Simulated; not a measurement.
# Mg2C (model cell, started as cuprite), mode at Γ of 54.6i cm⁻¹, pattern of space group no. 39: energy from the parent against largest atomic shift, fitted and tested on a withheld row

System: Mg2C (model cell, started as cuprite), mode at Γ of 54.6i cm⁻¹, pattern of space group no. 39, 2 C and 4 Mg in the cell. Cell as run: a = 4.839, b = 4.839, c = 4.839 Å, angles 90.0, 90.0, 90.0°, 6 atoms. From the study “Mg2C (model cell, started as cuprite): following an unstable mode”.

Method: DFT PBE, scalar-relativistic, plane waves, PAW. Settings shared by all rows: cutoff 420 eV, 6×6×6 k-mesh, Methfessel-Paxton occupations, smearing width 0.15 eV. How so shallow a well moves with the k mesh was not tested. Each path keeps the symmetry of its pattern, so a lower phase may lie along a pattern not tried. The volume moved by more than a tenth on the k mesh of the start, so the energy gain is rough. The starting cell was built on a prototype and not taken from a measurement, so the phase need not exist.

The table, with one value held back:

```
largest atomic shift (Å)  energy from the parent (meV/atom)
                       0                               0.00
                    0.04                              -0.13
                    0.08                              -0.46
                    0.14                                  ?
                    0.22                               0.52
                    0.32                              10.55
```

Fit the rows given and predict the energy from the parent at largest atomic shift = 0.14 Å.

**Law.** Measured from the parent, where it is zero, the energy is expanded in even powers of the amplitude, as for a mode whose two signs are alike. In symbols, E = c2 u² + c4 u⁴ + c6 u⁶, with energy from the parent in meV/atom.

**Fit.** Least squares on 4 rows gives c2 = -85.2419, c4 = 2112.78 and c6 = -2677.89.

```
largest atomic shift (Å)  computed     fit  computed − fit
                    0.04     -0.13  -0.131           0.001
                    0.08     -0.46  -0.460           0.000
                    0.22      0.52   0.520           0.000
                    0.32     10.55  10.550           0.000
```

The quadratic term is negative, so the parent is unstable along this mode; the fit's minimum lies at u = 0.145 Å, 0.883 meV/atom down.

**Prediction.** At largest atomic shift = 0.14 Å the law predicts -0.879 meV/atom. The computed value is -0.88 meV/atom, within one unit of its last digit of the prediction. The row lies between fitted rows, so this is an interpolation.

Measured cost of this study's runs, whether or not they are used above (PBE, Mg2C, 6 atoms, cutoff 420 eV), all on 8 threads of Arm Neoverse V1, shared host:

| run | k-mesh | q-mesh | runs | wall time |
| --- | --- | --- | --- | --- |
| SCF | 4×4×4 | – | 1 | 0.94 s |
| cell relaxation | 4×4×4 | – | 1 | 2 s |
| cell relaxation | 6×6×6 | – | 4 | 2.1 to 33 s each |
| DFPT phonons | 6×6×6 | 2×2×2 | 1 | 45 s |
| SCF | 6×6×6 | – | 19 | 0.61 to 2.2 s each |
| DFPT phonons | 6×6×6 | – | 2 | 19 to 27 s each |

[Logs are printed without paths, hosts, clocks, repeated set-up lines and the standing remarks that a program may print on its own settings, such as how far it seeks lower states.]

[Hosts, paths, dates, database ids (printed as entryN), source tags and the programs' standing remarks are cut or masked in the printed files.]
